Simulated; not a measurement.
# Thickness series of a Pt/BeO/Rh junction, part 3 of 5

Wanted: T(E), the conductance and its decay constant for Pt/BeO/Rh. The lower electrode is Pt fcc(111), the upper one Rh fcc(111); the barrier is BeO wurtzite(0001) (whole bilayers). In the first transport cell, after relaxation, the nearest pair of electrode and barrier is Pt–O at 2.21 Å, along the normal, at the lower face and Rh–Be at 2.49 Å, along the normal, at the upper one. All share a net of side 2.807 Å, which strains the lower electrode by +0.0 %, the upper one by +3.6 % and the barrier by +3.6 %, against typed lattice constants near PBE's. The first steps treat the bulk electrodes alone.

PBE DFT, plane waves, PAW files (the session's first sound run).

So far. Step 4 (Relaxing the interfaces): The largest force component on a free atom ends at 0.032 eV/Å. The work functions of the outer faces are 5.72 and 5.09 eV.

**5. The open system: T(E)**

This step: PBE DFT, plane waves, PAW files; ballistic transmission by layer matching between semi-infinite leads.

System of this step: Pt/BeO/Rh. The cell holds 24 atoms: 8 Pt, 4 O, 4 Be and 8 Rh. Cell: a = 2.807 Å, b = 2.807 Å, c = 56.880 Å, α = 90.0°, β = 90.0°, γ = 120.0°. Regions: left electrode, 8 atoms (8 Pt); barrier, 8 atoms (4 O and 4 Be); right electrode, 8 atoms (8 Rh). Vacuum lies along c.

The relaxed core is set between ideal electrode layers (this cell holds 8 atomic planes between the electrodes; where that differs from the relaxed slab, whole periods were copied in or cut out without a new relaxation), which the solver continues as semi-infinite leads. A wide energy window on a coarse mesh (18×18) shows where the Fermi level lies against the barrier's bands; the projected density of states shows how far the metals' states reach in.

input.yaml

```yaml
crystal:
  lattice:
    - [2.807, 0.0, 0.0]
    - [-1.4035, 2.4309333084, 0.0]
    - [0.0, 0.0, 56.8796862853]
  atoms:
    - { symbol: Pt, position: [0.66666667, 0.33333333, 0.1230667828] }
    - { symbol: Pt, position: [0.0, 0.0, 0.1634034617] }
    - { symbol: Pt, position: [0.33333333, 0.66666667, 0.2037401405] }
    - { symbol: Pt, position: [0.66666667, 0.33333333, 0.2440768194] }
    - { symbol: Pt, position: [0.0, 0.0, 0.2844134982] }
    - { symbol: Pt, position: [0.33333333, 0.66666667, 0.3247501771] }
    - { symbol: Pt, position: [0.66666667, 0.33333333, 0.3650868559] }
    - { symbol: Pt, position: [0.0, 0.0, 0.4054918671] }
    - { symbol: O, position: [0.0, 0.0, 0.4443593926] }
    - { symbol: Be, position: [0.33333333, 0.66666667, 0.4518846834] }
    - { symbol: O, position: [0.33333333, 0.66666667, 0.4817934029] }
    - { symbol: Be, position: [0.0, 0.0, 0.4901998709] }
    - { symbol: O, position: [0.0, 0.0, 0.5199256317] }
    - { symbol: Be, position: [0.33333333, 0.66666667, 0.5283383542] }
    - { symbol: O, position: [0.33333333, 0.66666667, 0.5581808012] }
    - { symbol: Be, position: [0.0, 0.0, 0.5664208577] }
    - { symbol: Rh, position: [0.0, 0.0, 0.6101338283] }
    - { symbol: Rh, position: [0.33333333, 0.66666667, 0.6479411218] }
    - { symbol: Rh, position: [0.66666667, 0.33333333, 0.686106471] }
    - { symbol: Rh, position: [0.0, 0.0, 0.7242718202] }
    - { symbol: Rh, position: [0.33333333, 0.66666667, 0.7624371695] }
    - { symbol: Rh, position: [0.66666667, 0.33333333, 0.8006025187] }
    - { symbol: Rh, position: [0.0, 0.0, 0.8387678679] }
    - { symbol: Rh, position: [0.33333333, 0.66666667, 0.8769332172] }
kpoints:
  mp_grid: { grid: [12, 12, 1] }
scf:
  occupations: { method: fermi_dirac, width: 0.1 }
  max_iter: 150
hamiltonian:
  xc: pbe
output:
  transmission:
    kmesh: [18, 18]
    e_range: [-2, 3]
    de: 0.1
    leads: [[3, 4], [20, 21]]
  dos: { projected: true, e_range: [-6, 5], de: 0.05 }
  write_potential: true
  write_density: true
  volumetric_format: npy
  elf: true
```

The run is started by

```sh
> dft run input.yaml --threads 4 --pin off --max-ram 10240MiB --backend cpu --events-out ev --progress --plain --runs-dir out
```

Numbers of over 12 decimals in the logs are rounded to 6 here.

The log of the run:

```text
[...]
Crystal: 24 atoms, lattice volume = 388.126 Å³
Basis set: ecut = 420 eV, 7667 PW (Γ)
Bands: 188, of which v1, the nominal top of the filled ones, is band 156 counted from 1 (155 counted from 0)
Symmetry: 6 space group operations
[...]
k-points: 19 of 144 (time reversal used)
[...]
SCF iter   1: F=—  HF=-154058.306057 eV  |F-HF|=—  |Δ(HF+E_count)|=         —  Δρ=5.70e-2  dr2=2.44e3  ethr=1.77e-3  ⟨swp⟩=6.9  Hψ=14226  notcnv=0  defer=121
[...]
SCF iter  12: F=-154056.093426 eV  HF=-154056.093426 eV  |F-HF|=1.32e-8  |Δ(HF+E_count)|=  6.98e-10  Δρ=1.15e-6  dr2=1.45e-8  ethr=3.21e-11  ⟨swp⟩=11.5  Hψ=11034  notcnv=0
SCF 1 converged in 12 iterations: F = -154056.093426 eV  dr2 = 1.45e-8
[...]
transmission: 196 of 1924 steps passed
transmission: 388 of 1924 steps passed
[...]
transmission: 1924 of 1924 steps passed
WARN: The output density's exchange-correlation potential varies sharply where the density is thin. Do not read a vacuum level from v_tot or v_xc, or from such a field of the output density. On a cell that repeats whose density bears no net charge and no dipole along the vacuum's axis use v_es (v_loc + v_h of the components); under efield.dipole_correction with no amplitude use v_es + v_field, which holds any externa [...]
SCF converged after 12 iterations
Free energy (F): -154056.093426 eV
[...]
Internal energy: -154055.190550 eV  (E = F + TS)
E sigma→0 (E₀):  -154055.641988 eV
Entropy (-TS):   -0.902877 eV (-37.620 meV/atom)
Fermi energy:    13.435279 eV
[...]
--- Band table (eV; the first three rows and the last of 19) ---
  k-point 0: bands = [... 152 lower, 12.4498, 12.4526, 12.4526, 12.5824, 12.5824, 12.6574, 12.6574, 12.8528, ... 28 higher]
  k-point 1: bands = [... 152 lower, 12.4547, 12.4577, 12.4659, 12.5133, 12.6405, 12.6681, 12.7336, 12.7874, ... 28 higher]
  k-point 2: bands = [... 152 lower, 12.2154, 12.3308, 12.4008, 12.4962, 12.5531, 12.5774, 12.6989, 12.8874, ... 28 higher]
  k-point 18: bands = [... 152 lower, 13.3788, 13.5101, 13.5661, 13.5817, 13.6369, 13.7835, 13.7973, 13.8276, ... 28 higher]
--- Transmission ---
  basis      : 61 plane waves across, 52 finite elements along
  points     : 37, standing for a mesh of 18 x 18
  energies   : 51 from -2.000000 to 3.000000 eV about the Fermi level, 0.100000 eV apart; the leads are filled to 0.000000 eV, and channels, transmission and decay are at 0.000000 eV
  crystal 0  : Pt1, at the sites [3, 4], period 2.2943 Å, over 18.35 Å; its Hamiltonian steps by up to 9.3 meV
    offset         : up to 0.0000 Å between an atom of the period and one for which it stands
    channels       : 1.830247e0 a spin
    conductance    : none, the energies end too early or step too widely for 300 K: set another output.transmission.e_range or a lower de, or, where they end at an eighth of basis.ecutwfc, a higher one
    slowest decay  : 0.1748 /Å at (0.3333, 0.3333)
  crystal 1  : Rh1, at the sites [20, 21], period 2.1708 Å, over 15.20 Å; its Hamiltonian steps by up to 14.6 meV
[...]
channels       : 1.833333e0 a spin
[...]
junction   : crystal 0 to crystal 1, 15.73 to 41.58 Å
    transmission   : 3.034653e-4 a spin
[...]
```

Elapsed: 1.8 min, on 4 threads of Arm Neoverse V2, shared host; peak memory 2.5 GiB; 6.9 min of CPU time.

Numbers from this step:

```
free energy                                         : -154056.0934 eV
Fermi energy                                        : 13.44 eV
level to which the leads are filled                 : 0 eV from the Fermi level
transmission at the Fermi level (a spin, zone mean) : 3.03e-4
channels of the lower lead                          : 1.830
channels of the upper lead                          : 1.833
potential step in the lower lead                    : 9.3 meV
potential step in the upper lead                    : 14.6 meV
```

One spin. Table of transmission, zone mean by energy, zero at the Fermi level:

```
energy (eV)  transmission, zone mean
      -2.00                  0.00190
      -1.80                  0.00104
      -1.70                   7.3e-4
      -1.50                   5.9e-4
      -1.30                   3.9e-4
      -1.10                   3.7e-4
      -1.00                   3.6e-4
      -0.90                   4.2e-4
      -0.80                   3.3e-4
      -0.60                   3.2e-4
      -0.40                   3.2e-4
      -0.30                   4.6e-4
      -0.10                   2.6e-4
       0.00                   3.0e-4
       0.10                   1.5e-4
       0.20                   1.6e-4
       0.40                   1.4e-4
       0.60                   8.2e-5
       0.80                   7.6e-5
       0.90                   6.9e-5
       1.10                   7.2e-5
       1.30                   6.9e-5
       1.40                   6.8e-5
       1.60                   6.5e-5
       1.80                   6.5e-5
       2.00                   7.6e-5
       2.10                   7.0e-5
       2.30                   1.3e-4
       2.50                   7.9e-5
       2.70                   8.9e-5
       2.80                   1.1e-4
       3.00                   2.7e-4
```

One spin. Table of open channels, zone mean by energy, zero at the Fermi level:

```csv
energy (eV),lower lead,upper lead
-2.00,1.85,1.70
-1.80,1.85,1.72
-1.70,1.77,1.62
-1.50,1.70,1.77
-1.30,1.59,1.88
-1.10,1.67,1.94
-1.00,1.80,1.93
-0.80,1.52,1.83
-0.60,1.69,1.74
-0.40,1.80,1.76
-0.30,1.93,1.74
-0.10,1.91,1.70
0.00,1.83,1.83
0.10,1.36,2.02
0.20,1.14,2.06
0.40,0.75,2.10
0.60,0.620,1.74
0.80,0.694,1.23
0.90,0.787,0.670
1.10,0.713,0.586
1.30,0.75,0.660
1.40,0.731,0.657
1.60,0.769,0.731
1.80,0.806,0.713
2.00,0.815,0.75
2.10,0.833,0.75
2.30,0.833,0.769
2.50,0.833,0.824
2.70,0.889,0.824
2.80,0.852,0.824
3.00,0.833,0.806
```

Transmission over k1 and k2. At 0.0000 eV from the Fermi level.

Ten even steps from '_' (0.00 × 1e-3) to '@' (8.84 × 1e-3):
```
____________________________________
____________________________________
____________________________________
____________________________________
____________________________________
____________________________________
____________________________________
________________@@@@________________
________________@@__@@______________
__________________@@@@______________
____________________________________
____________________________________
____________________________________
____________________________________
____________________________________
____________________________________
____________________________________
____________________________________
```
Columns: k1 (b1) from -0.5 to 0.444; rows upwards: k2 (b2) from -0.5 to 0.444.

Open channels of the lower lead over k1 and k2. At 0.0000 eV from the Fermi level.

Ten even steps from '0' (0.00) to '9' (3.00):
```
693699963963339333
639999999936363363
669663336696633033
699666336669969339
699366333663996363
699333633633399633
669333363633339663
639663336633366936
399666666666666699
663966333663336693
636693333636333396
633699333633633399
636369936633366399
693396996663366699
633033669663336696
636336363999999993
633393336936999639
366666666366666666
```
Columns: k1 (b1) from -0.5 to 0.444; rows upwards: k2 (b2) from -0.5 to 0.444.

Open channels of the upper lead over k1 and k2. At 0.0000 eV from the Fermi level.

Ten even steps from '_' (1.00) to '@' (3.00):
```
++@@++++______++++@@++______________
++++@@@@++++++++@@@@++++__++____++__
__++@@@@++++__++++@@@@++______@@____
____++++++++++++++++++++____________
____++++++++++++++++++++++______++__
____++__++++++++++++++++__++________
++++++++++++++++++++++++++++++++++__
++++@@++++++++++@@@@++++++++++@@++++
@@@@@@@@++++++++@@@@@@++++++++@@@@@@
++++++@@++++++++++@@@@++++++++++@@++
++__++++++++++++++++++++++++++++++++
__________++__++++++++++++++++__++__
____++______++++++++++++++++++++++__
______________++++++++++++++++++++__
______@@______++@@@@++++__++++@@@@++
++__++____++__++++@@@@++++++++@@@@++
++______________++@@++++______++++@@
@@++++________++++@@++++________++++
```
Columns: k1 (b1) from -0.5 to 0.444; rows upwards: k2 (b2) from -0.5 to 0.444.

Projected DOS an atom over height of the atomic layer and energy from the Fermi level. Layers: Pt Pt Pt Pt Pt Pt Pt Pt BeO O Be O Be O Be Rh Rh Rh Rh Rh Rh Rh Rh; projections on atoms miss part of the total, and the computed bands can run out at the top of the range; a column is the mean of 2 neighbouring layers, the last of those left over.

Ten even steps from '_' (0.00 states/eV) to '@' (2.64 states/eV), each cell a mean:
```
________________________
________________________
________________________
________________________
________________________
________________________
______________________..
________________........
..____________..------::
------==______--####%%%%
##******______--++++++##
**====++______--++++++%%
**====++______--++++++##
++++++++______==++++++@@
++======______++**##**@@
##====**______::######++
##%%%%##::____::++++++==
++******==::__::++==++++
==**++++====::::******++
--======--::::..%%##%%::
++====++--::--__--==--__
--++++++::..::__________
```
Columns: height of the atomic layer (Å) from 8.15 to 49.9 (not evenly spaced); rows upwards: energy from the Fermi level (eV) from -6 to 5.05.

ELF in the ca plane at fractional y = 0.000, with atoms of Pt and O and Be and Rh within 0.2 Å of it. It is the smooth field of the valence electrons, not physical close to the nuclei.

Ten even steps from '0' (0.00) to '9' (0.84), each cell a mean:
```
77522222211222332577742887872010007986971010
65322233222232233566632599951145313799951145
43223343322344322333321257621368721357621368
32223454333345422233320012111578730012112578
33223444333344322233321134311478730134311478
54322333222333323455531479841257522589831257
77422222212222233577742799971022105998961122
77522222111222332577743874872000018964872000
```
Columns run along c (16.0 Å, from fractional 0.28 to 0.57 of the cell), rows up along a (2.8 Å). Atoms in or near the plane, at fractional coordinates: Pt at (0.28, 0.00), Pt at (0.41, 0.00), O at (0.44, 0.00), Be at (0.49, 0.00), O at (0.52, 0.00).

Electrostatic potential energy in the ca plane at fractional y = 0.000, with atoms of Pt and O and Be and Rh within 0.2 Å of it. With pseudopotentials it is smooth inside the atoms' cores, unlike the true potential.

Values in eV, 5 rows by 16 columns, each cell a mean:
```
 -7  13 -16   0 -18  14  -6  -5  -2 -50   1  14  16  14  13 -33
 11  14  10  14  11  13  11  12  13  -2  12   2  11   4   9   4
 10  14  14  15  10  12  13  15  16  13  13  -8   8  -5   6  13
  8  14   5  12   5  14   8   8   9 -20   9   7  13   9  11  -9
-14  12 -25  -5 -28  14 -13 -11  -6 -53  -3  15  16  15  13 -38
```
Columns run along c (16.0 Å, from fractional 0.45 to 0.73 of the cell; values clipped at the 3rd and 97th percentile), rows up along a (2.8 Å). Atoms in or near the plane, at fractional coordinates: Be at (0.49, 0.00), O at (0.52, 0.00), Be at (0.57, 0.00), Rh at (0.61, 0.00), Rh at (0.72, 0.00).

Valence density in the ca plane at fractional y = 0.000, with atoms of Pt and O and Be and Rh within 0.2 Å of it. It is the smooth field of the valence electrons, not physical close to the nuclei.

Ten steps, logarithmic in the rise over the least value, from '0' (0 e/Å³) to '9' (11 e/Å³), each cell a mean:
```
98632222111122224799863578741011013588631011
86422333211233223578742356521112212356421122
44223454322344322344421123211123210123211123
22223565323455421222210011101233310011101233
33223455322455422233310012211233310012111233
65322343222344322466531244421122211244321122
98532222111222223689853467631011112577631011
99632221101122224799963588741000013688741000
```
Columns run along c (16.0 Å, from fractional 0.28 to 0.57 of the cell), rows up along a (2.8 Å). Atoms in or near the plane, at fractional coordinates: Pt at (0.28, 0.00), Pt at (0.41, 0.00), O at (0.44, 0.00), Be at (0.49, 0.00), O at (0.52, 0.00).

At the Fermi level the transmission is 3.0e-4, as a zone mean for one spin on this coarse mesh. At the Fermi level the layers of this cell's barrier hold from 1.3e-4 to 0.070 states an eV and atom. In the worse lead the potential repeats within 15 meV, which the program lets pass.

(Part 3 of 5 ends here.)

[Logs are printed without paths, hosts, clocks, repeated set-up lines and the standing remarks that a program may print on its own settings, such as how far it seeks lower states.]

[Hosts, paths, dates, database ids (printed as entryN), source tags and the programs' standing remarks are cut or masked in the printed files.]
